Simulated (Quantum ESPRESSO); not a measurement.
Records of electronic-structure calculations.

```
! title: Angle-resolved view of the (100) face of fcc Cu (8-atom slab)
! method: DFT, PBEsol, plane waves, ultrasoft GBRV pseudopotentials, scalar-relativistic
! program: Quantum ESPRESSO 7.5
! settings of one run: cutoff 544.2 eV, 14×14×1 k-mesh, fd occupations, smearing width 0.05 eV, gbrv-pbesol-1.5, 84 bands, photon energies (21.2, 40.8, 1486.7, 5950, 8047.8) eV, gaussian fwhm 0.6 eV, lorentzian fwhm at zero 0.1 eV, lorentzian slope 0.08 eV per eV, sample temperature 20 K, light unpolarised, analyser angle 54.7 deg from the beam (unpolarised) or the polarisation (linear), emission gaussian fwhm 0.2 eV, emission angle 60 deg from the normal, DOS method Gaussian
! notes: Papers on this face give 4.65 to 4.73 eV, so a single measurement carries that much doubt.
! work function: 4.65 eV
! Cu 3d centre of the filled part above −10 eV, from the plotted curve, middle: -2.81 eV
! Cu 3d centre of the filled part above −10 eV, from the plotted curve, layer 1: -2.39 eV
! Cu 3d centre of the filled part above −10 eV, from the plotted curve, layer 3: -2.85 eV
CELL_PARAMETERS angstrom
2.55619 0.00000 0.00000
0.00000 2.55619 0.00000
0.00000 0.00000 26.65250
ATOMIC_POSITIONS crystal
Cu 0.00000 0.00000 0.72896
Cu 0.50000 0.50000 0.66534
Cu 0.00000 0.00000 0.59938
Cu 0.50000 0.50000 0.53391
Cu 0.00000 0.00000 0.46609
Cu 0.50000 0.50000 0.40062
Cu 0.00000 0.00000 0.33466
Cu 0.50000 0.50000 0.27104
```

Wall times in the study that this comes from, which may hold more runs than are used here (PBEsol, Cu, 8 atoms, cutoff 544.2 eV), on shared hosts:

| program | run | k-mesh | hardware | wall time |
| --- | --- | --- | --- | --- |
| Quantum ESPRESSO's pw.x | relaxation of atoms | 12×12×1 | 4 MPI ranks of Intel Xeon Platinum 8488C (Sapphire Rapids) | 22 min |
| Quantum ESPRESSO's pw.x | SCF | 14×14×1 | 4 MPI ranks of Intel Xeon Platinum 8488C (Sapphire Rapids) | 1.7 min |
| Quantum ESPRESSO's pp.x and average.x | post-processing | 14×14×1 | 1 thread of Intel Xeon Platinum 8488C (Sapphire Rapids) | 3.3 s |
| Quantum ESPRESSO's projwfc.x | projections | 14×14×1 | 4 MPI ranks of Intel Xeon Platinum 8488C (Sapphire Rapids) | 3.5 s |
| Quantum ESPRESSO's pw.x | bands at fixed density | – | 4 MPI ranks of Intel Xeon Platinum 8488C (Sapphire Rapids) | 61 s |

Each time is that of one step. Some steps read the files of earlier runs, which need not all be listed here.

[Logs are printed without paths, hosts, clocks, repeated set-up lines and the standing remarks that a program may print on its own settings, such as how far it seeks lower states.]

[Hosts, paths, dates, database ids (printed as entryN), source tags and the programs' standing remarks are cut or masked in the printed files.]

[Maps of the electrostatic potential energy from the unnamed code leave out the sawtooth potential of an applied field or a dipole correction, so their vacuum need not be flat; work functions include it.]
